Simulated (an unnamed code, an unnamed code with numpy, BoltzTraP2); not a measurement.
**GeCl2 (invented, started as fluorite): deformation potentials from strained cells**

Aim: how do the band edges of GeCl2 (invented, started as fluorite) move and split under small strains? The cell was relaxed beforehand at this level; its volume lies 16.2 % over that of the starting entry.

Program: the unnamed code. Level of theory: DFT LDA, scalar-relativistic, plane waves, PAW. Results are calculated unless marked as measured.

Most raw output is cut from this account.

## (1) Starting point

The structure is cubic, space group Fm-3m (No. 225). The conventional cell has a = 6.413 Å, b = 6.413 Å, c = 6.413 Å, α = 90.00°, β = 90.00°, γ = 90.00°. Nearest to Ge lie 8 Cl at 2.78 Å. Cl has 4 Ge at 2.78 Å nearest. Farther neighbours and most contacts between anions are not listed.

## (2) Tighter thresholds

The runs that follow take small differences, which need a base closer to rest than an ordinary relaxation gives.

input.yaml

```yaml
crystal:
  lattice:
    - [0.0, 3.2066287113, 3.2066287113]
    - [3.2066287113, 0.0, 3.2066287113]
    - [3.2066287113, 3.2066287113, 0.0]
  atoms:
    - { symbol: Ge, position: [0.0, 0.0, 0.0] }
    - { symbol: Cl, position: [0.25, 0.25, 0.25] }
    - { symbol: Cl, position: [0.75, 0.75, 0.75] }
kpoints:
  mp_grid: { grid: [8, 8, 8] }
hamiltonian:
  xc: lda
scf:
  occupations: { method: fixed }
output:
  forces: true
  stress: true
  eigenvalues: true
relax:
  adjacent_minimum: "off"
  f_tol: 0.001
  max_steps: 60
  cell: { stress_tol: 0.01 }
```

Command:

```console
$ dft run input.yaml --threads 2 --pin off --max-ram 5120MiB --backend cpu --events-out ev --progress --plain --runs-dir out
```

The job ended after 2.7 s (2 threads of Arm Neoverse V1, shared host; peak memory 0.33 GiB; 5.2 s of CPU time).

Little changed from the start: no atom moved by 0.005 Å and no cell edge by 0.1 %.

This step gave:

```
free energy                         : -6305.7964 eV
pressure                            : -0.002068 GPa
energy per atom                     : -2101.9321 eV
volume per atom                     : 21.98 Å³
VBM k                               : 0, 0, -0.5
CBM k                               : 0, 0.25, 0.25
gap on the ground-state mesh        : 2.277 eV
direct gap on the ground-state mesh : 3.159 eV
```

## (3) Curvature at the band edges

Central differences along 13 directions give the curvature at each extremum. Two step lengths are used, which the caption names.

input.yaml, the sections that differ from step 2:

```yaml
scf:
  occupations: { method: gaussian, width: 0.01 }
  n_extra_bands: 9
output:
  eigenvalues: true
  eigenstates:
    kpoints:
      - [0.0, 0.212619135, 0.212619135]
      - [0.0, 0.216701942, 0.216701942]
      - [0.004082806, 0.212619135, 0.216701942]
      - [0.004082806, 0.216701942, 0.212619135]
      - [0.00288698, 0.215506115, 0.218393095]
      - [-0.00288698, 0.215506115, 0.212619135]
      - [0.00288698, 0.218393095, 0.215506115]
      - [-0.00288698, 0.212619135, 0.215506115]
      [... 151 more points cut here ...]
checkpoint:
  read: start.run
  write: ck
  compress: false
  write_wavefunctions: false
  write_every: 100000
# crystal, kpoints, hamiltonian: as in step 2
# relax: removed
```

Elapsed: 5.1 s, on 2 threads; peak memory 0.36 GiB; 9.9 s of CPU time.

This step gave:

```
gap                             : 2.255 eV
least direct gap at the extrema : 3.159 eV
```

Principal masses from central differences at 0.008 and 0.03 1/Å; none where several bands meet, where no mass tensor could be fitted or where the gap at the point is too small for a parabola. Band extrema:

```tsv
band	point	k1	k2	k3	valleys in the zone	degeneracy	E - E_VBM (eV)	direct gap there (eV)	m1 (m_e)	m2 (m_e)	m3 (m_e)	DOS mass of one valley (m_e)	conductivity mass (m_e)	non-parabolicity (1/eV)
conduction	Γ-X 0.43	0	0.2126	0.2126	6	1	2.255	3.496	0.334	0.334	0.935	0.471	0.426	-
valence	L	0	0	-0.5	4	1	0	4.213	0.898	0.898	1.47	1.06	1.03	-
valence	X	0	-0.5	-0.5	3	1	-0.3228	3.159	0.408	3.68	3.68	1.77	1	-
```

The refined gap is 2.255 eV, 22 meV under the value on the ground-state mesh, which misses an extremum.

## (4) Strained cell: uniform, +0.5 %

Uniform scaling of the cell gives the volume potentials and the stiffness against it.

The cell differs from the one that the last finished run ended in (a 4.535 → 4.558 Å, b 4.535 → 4.558 Å, c 4.535 → 4.558 Å).

input.yaml

```yaml
crystal:
  lattice:
    - [0.0, 3.2226618549, 3.2226618549]
    - [3.2226618549, 0.0, 3.2226618549]
    - [3.2226618549, 3.2226618549, 0.0]
  atoms:
    - { symbol: Ge, position: [0.0, 0.0, 0.0] }
    - { symbol: Cl, position: [0.25, 0.25, 0.25] }
    - { symbol: Cl, position: [0.75, 0.75, 0.75] }
kpoints:
  mp_grid: { grid: [6, 6, 6] }
hamiltonian:
  xc: lda
scf:
  occupations: { method: gaussian, width: 0.01 }
  n_extra_bands: 6
output:
  forces: true
  stress: true
  eigenvalues: true
  eigenstates:
    kpoints:
      - [0.0, 0.212619135, 0.212619135]
      - [0.212619135, 0.0, 0.212619135]
      - [0.212619135, 0.212619135, 0.0]
      - [0.0, 0.5, 0.0]
      - [0.5, 0.0, 0.0]
      - [0.0, 0.0, 0.5]
      - [0.5, 0.5, 0.5]
  write_potential: true
  volumetric_format: npy
```

Elapsed: 1.2 s, on 2 threads; peak memory 0.3 GiB; 2.2 s of CPU time.

From the run's Fermi level; bands 1 to 14 are filled. Levels at the listed points:

```tsv
k1	k2	k3	band 12 (eV)	band 13 (eV)	band 14 (eV)	band 15 (eV)	band 16 (eV)	band 17 (eV)
0	0.2126	0.2126	-2.521	-2.345	-2.345	1.129	2.51	2.51
0.2126	0	0.2126	-2.521	-2.345	-2.345	1.129	2.51	2.51
0.2126	0.2126	0	-2.521	-2.345	-2.345	1.129	2.51	2.51
0	0.5	0	-3.439	-3.439	-1.165	3.042	3.042	3.762
0.5	0	0	-3.439	-3.439	-1.165	3.042	3.042	3.762
0	0	0.5	-3.439	-3.439	-1.165	3.042	3.042	3.762
0.5	0.5	0.5	-3.439	-3.439	-1.165	3.042	3.042	3.762
```

The pressure is -0.81 GPa.

The run ends at a pressure of -0.81 GPa.

## (5) Strained cell: uniform, -0.5 %

The same strain reversed: the difference of the two runs gives the linear term.

The cell differs from the one that the last finished run ended in (a 4.558 → 4.512 Å, b 4.558 → 4.512 Å, c 4.558 → 4.512 Å).

input.yaml: that of step 4 with these lines changed.

```diff
@@ -2,5 +2,5 @@
   lattice:
-    - [0.0, 3.2226618549, 3.2226618549]
-    - [3.2226618549, 0.0, 3.2226618549]
-    - [3.2226618549, 3.2226618549, 0.0]
+    - [0.0, 3.1905955677, 3.1905955677]
+    - [3.1905955677, 0.0, 3.1905955677]
+    - [3.1905955677, 3.1905955677, 0.0]
   atoms:
```

Run time: 1.2 s. Hardware: 2 threads; peak memory 0.3 GiB; 2.3 s of CPU time.

From the run's Fermi level; bands 1 to 14 are filled. Levels at the listed points:

```tsv
k1	k2	k3	band 12 (eV)	band 13 (eV)	band 14 (eV)	band 15 (eV)	band 16 (eV)	band 17 (eV)
0	0.2126	0.2126	-2.552	-2.423	-2.423	1.094	2.522	2.522
0.2126	0	0.2126	-2.552	-2.423	-2.423	1.094	2.522	2.522
0.2126	0.2126	0	-2.552	-2.423	-2.423	1.094	2.522	2.522
0	0.5	0	-3.575	-3.575	-1.121	3.095	3.095	3.907
0.5	0	0	-3.575	-3.575	-1.121	3.095	3.095	3.907
0	0	0.5	-3.575	-3.575	-1.121	3.095	3.095	3.907
0.5	0.5	0.5	-3.575	-3.575	-1.121	3.095	3.095	3.907
```

The pressure is 0.86 GPa.

The run ends at a pressure of 0.86 GPa.

## (6) Strained cell: along z, +0.5 %

A stretch along z lowers the symmetry: it can split degenerate edges and shift valleys on the z axis against those on x and y.

The cell differs from the one that the last finished run ended in (a 4.512 → 4.546 Å, b 4.512 → 4.546 Å, c 4.512 → 4.535 Å).

input.yaml: that of step 5 with these lines changed.

```diff
@@ -2,5 +2,5 @@
   lattice:
-    - [0.0, 3.1905955677, 3.1905955677]
-    - [3.1905955677, 0.0, 3.1905955677]
-    - [3.1905955677, 3.1905955677, 0.0]
+    - [0.0, 3.2066287113, 3.2226618549]
+    - [3.2066287113, 0.0, 3.2226618549]
+    - [3.2066287113, 3.2066287113, 0.0]
   atoms:
```

The job ended after 2.1 s (2 threads; peak memory 0.33 GiB).

From the run's Fermi level; bands 1 to 14 are filled. Levels at the listed points:

```tsv
k1	k2	k3	band 12 (eV)	band 13 (eV)	band 14 (eV)	band 15 (eV)	band 16 (eV)	band 17 (eV)
0	0.2126	0.2126	-2.527	-2.406	-2.345	1.114	2.522	2.528
0.2126	0	0.2126	-2.527	-2.406	-2.345	1.114	2.522	2.528
0.2126	0.2126	0	-2.531	-2.352	-2.352	1.134	2.503	2.503
0	0.5	0	-3.484	-3.477	-1.147	3.052	3.075	3.813
0.5	0	0	-3.484	-3.477	-1.147	3.052	3.075	3.813
0	0	0.5	-3.484	-3.477	-1.147	3.052	3.075	3.813
0.5	0.5	0.5	-3.484	-3.477	-1.147	3.052	3.075	3.813
```

At this level the gap is 2.29 eV on the k-mesh of the self-consistent run, which can miss the band edges.

## (7) Strained cell: along z, -0.5 %

The cell differs from the one that the last finished run ended in (a 4.546 → 4.524 Å, b 4.546 → 4.524 Å, γ 59.8 → 60.2°).

input.yaml: that of step 6 with these lines changed.

```diff
@@ -2,4 +2,4 @@
   lattice:
-    - [0.0, 3.2066287113, 3.2226618549]
-    - [3.2066287113, 0.0, 3.2226618549]
+    - [0.0, 3.2066287113, 3.1905955677]
+    - [3.2066287113, 0.0, 3.1905955677]
     - [3.2066287113, 3.2066287113, 0.0]
```

It took 1.9 s on 2 threads; peak memory 0.32 GiB; 3.6 s of CPU time.

From the run's Fermi level; bands 1 to 14 are filled. Levels at the listed points:

```tsv
k1	k2	k3	band 12 (eV)	band 13 (eV)	band 14 (eV)	band 15 (eV)	band 16 (eV)	band 17 (eV)
0	0.2126	0.2126	-2.537	-2.413	-2.352	1.119	2.515	2.52
0.2126	0	0.2126	-2.537	-2.413	-2.352	1.119	2.515	2.52
0.2126	0.2126	0	-2.533	-2.407	-2.407	1.099	2.539	2.539
0	0.5	0	-3.526	-3.519	-1.13	3.072	3.096	3.864
0.5	0	0	-3.526	-3.519	-1.13	3.072	3.096	3.864
0	0	0.5	-3.526	-3.519	-1.13	3.072	3.096	3.864
0.5	0.5	0.5	-3.526	-3.519	-1.13	3.072	3.096	3.864
```

The run ends at a pressure of 0.28 GPa.

## (8) Strained cell: shear along [111], +0.5 %

A shear along [111] gives the trigonal potential and C44. The ions follow it, since the sublattices can shift against each other.

The cell differs from the one that the last finished run ended in (a 4.524 → 4.558 Å, b 4.524 → 4.558 Å, c 4.535 → 4.558 Å, α 59.9 → 59.3°, β 59.9 → 59.3°, γ 60.2 → 59.3°).

input.yaml: that of step 7 with these lines changed.

```diff
@@ -2,5 +2,5 @@
   lattice:
-    - [0.0, 3.2066287113, 3.1905955677]
-    - [3.2066287113, 0.0, 3.1905955677]
-    - [3.2066287113, 3.2066287113, 0.0]
+    - [0.0320662871, 3.2226618549, 3.2226618549]
+    - [3.2226618549, 0.0320662871, 3.2226618549]
+    - [3.2226618549, 3.2226618549, 0.0320662871]
   atoms:
@@ -31 +31,5 @@
   volumetric_format: npy
+relax:
+  adjacent_minimum: "off"
+  f_tol: 0.002
+  max_steps: 30
```

Elapsed: 4.3 s, on 2 threads; peak memory 0.34 GiB; 8.3 s of CPU time.

From the run's Fermi level; bands 1 to 14 are filled. Levels at the listed points:

```tsv
k1	k2	k3	band 12 (eV)	band 13 (eV)	band 14 (eV)	band 15 (eV)	band 16 (eV)	band 17 (eV)
0	0.2126	0.2126	-2.534	-2.405	-2.364	1.111	2.494	2.541
0.2126	0	0.2126	-2.534	-2.405	-2.364	1.111	2.494	2.541
0.2126	0.2126	0	-2.534	-2.405	-2.364	1.111	2.494	2.541
0	0.5	0	-3.527	-3.502	-1.142	3.028	3.133	3.876
0.5	0	0	-3.527	-3.502	-1.142	3.028	3.133	3.876
0	0	0.5	-3.527	-3.502	-1.142	3.028	3.133	3.876
0.5	0.5	0.5	-3.483	-3.483	-1.146	3.035	3.035	3.708
```

## (9) Strained cell: shear along [111], -0.5 %

The cell differs from the one that the last finished run ended in (a 4.558 → 4.512 Å, b 4.558 → 4.512 Å, c 4.558 → 4.512 Å, α 59.3 → 60.7°, β 59.3 → 60.7°, γ 59.3 → 60.7°).

input.yaml: that of step 8 with these lines changed.

```diff
@@ -2,5 +2,5 @@
   lattice:
-    - [0.0320662871, 3.2226618549, 3.2226618549]
-    - [3.2226618549, 0.0320662871, 3.2226618549]
-    - [3.2226618549, 3.2226618549, 0.0320662871]
+    - [-0.0320662871, 3.1905955677, 3.1905955677]
+    - [3.1905955677, -0.0320662871, 3.1905955677]
+    - [3.1905955677, 3.1905955677, -0.0320662871]
   atoms:
```

Wall time 4.3 s (2 threads); peak memory 0.34 GiB.

From the run's Fermi level; bands 1 to 14 are filled. Levels at the listed points:

```tsv
k1	k2	k3	band 12 (eV)	band 13 (eV)	band 14 (eV)	band 15 (eV)	band 16 (eV)	band 17 (eV)
0	0.2126	0.2126	-2.534	-2.404	-2.365	1.111	2.492	2.541
0.2126	0	0.2126	-2.534	-2.404	-2.365	1.111	2.492	2.541
0.2126	0.2126	0	-2.534	-2.404	-2.365	1.111	2.492	2.541
0	0.5	0	-3.513	-3.483	-1.144	3.006	3.107	3.792
0.5	0	0	-3.513	-3.483	-1.144	3.006	3.107	3.792
0	0	0.5	-3.513	-3.483	-1.144	3.006	3.107	3.792
0.5	0.5	0.5	-3.534	-3.534	-1.142	3.104	3.104	3.957
```

## (10) Deformation potentials

Levels of different cells share no zero. Differences between bands need none; single edges are taken against the potential at the nuclei and a deep semicore band.

This step: DFT LDA, scalar-relativistic, plane waves, PAW (unnamed code with numpy post-processing).

This step gave:

| Item | Value |
| --- | --- |
| bulk modulus | 55.9 GPa |
| conduction volume potential | 1.998 eV, from the deepest semicore band |
| valence volume potential | -0.636 eV, from the deepest semicore band |
| C11 | 115 GPa |
| C12 | 26.3 GPa |
| C44 | 4.6 GPa |
| Ξu of the Δ valleys | 3.927 eV, Herring-Vogt Xi_u of that conduction valley |
| volume deformation potential of the gap | 2.635 eV, dE_gap/dlnV |
| pressure coefficient of the gap | -47.2 meV/GPa |

Central differences at +-0.005; hydro per unit volume strain; trig: xy = yz = xz; mean over a degenerate set; potential at the nuclei: smooth potential under a Gaussian of 0.2 Å, mean over atoms; neither reference gives absolute potentials. Deformation, by row:

```tsv
strain	band	point	kx (Å⁻¹)	ky (Å⁻¹)	kz (Å⁻¹)	dE/d(strain), from the electrostatic potential at the nuclei (eV)	the same from the deepest semicore band (eV)	lowest branch less the mean (eV)	highest branch less the mean (eV)
hydro	conduction	Γ-X 0.43	0.417	0	0	-0.448	1.998	-	-
hydro	valence	L	-0.49	0.49	-0.49	-3.083	-0.636	-	-
zz	conduction	Γ-X 0.43	0.417	0	0	-1.757	0.692	-	-
zz	conduction	Γ-X 0.43	0	0	0.417	2.17	4.618	-	-
zz	valence	L	-0.49	0.49	-0.49	-3.081	-0.632	-	-
trig	conduction	Γ-X 0.43	0.417	0	0	-0.009	-0.01	-	-
trig	valence	L	-0.49	0.49	-0.49	0.146	0.145	-	-
trig	valence	L	-0.49	-0.49	-0.49	-0.444	-0.445	-	-
```

One per cent more volume, by uniform scaling, moves the gap of 2.26 eV by +26 meV.

## (11) Outcome

```yaml
bulk_modulus: 55.9 GPa
conduction_volume_potential: 1.998 eV, from the deepest semicore band
valence_volume_potential: -0.636 eV, from the deepest semicore band
c11: 115 GPa
c12: 26.3 GPa
c44: 4.6 GPa
u_of_the_delta_valleys: 3.927 eV, Herring-Vogt Xi_u of that conduction valley
volume_deformation_potential_of_the_gap: 2.635 eV, dE_gap/dlnV
pressure_coefficient_of_the_gap: -47.2 meV/GPa
```

**Reading.** The gap changes by 2.63 eV per unit of uniform volume strain, and by -47 meV per GPa of hydrostatic pressure. Uniform shrinking of the cell narrows the gap. A stretch along a cube axis splits the equivalent conduction valleys, which repopulates them and changes the conductivity mass. Differences between bands need no reference. Shifts of a single edge depend on the reference, and neither one used here is absolute. Spin–orbit coupling is left out, which can shift and split bands of the heavier elements. The structure was built on a prototype and is not known to exist; its stability against other structures was not tested. A zone-centre mode is imaginary: this structure is unstable and would distort.

[Launcher and loader lines and one remark on files are left out of these logs.]

[Logs are printed without paths, hosts, clocks, repeated set-up lines and the standing remarks that a program may print on its own settings, such as how far it seeks lower states.]

[Hosts, paths, dates, database ids (printed as entryN), source tags and the programs' standing remarks are cut or masked in the printed files.]
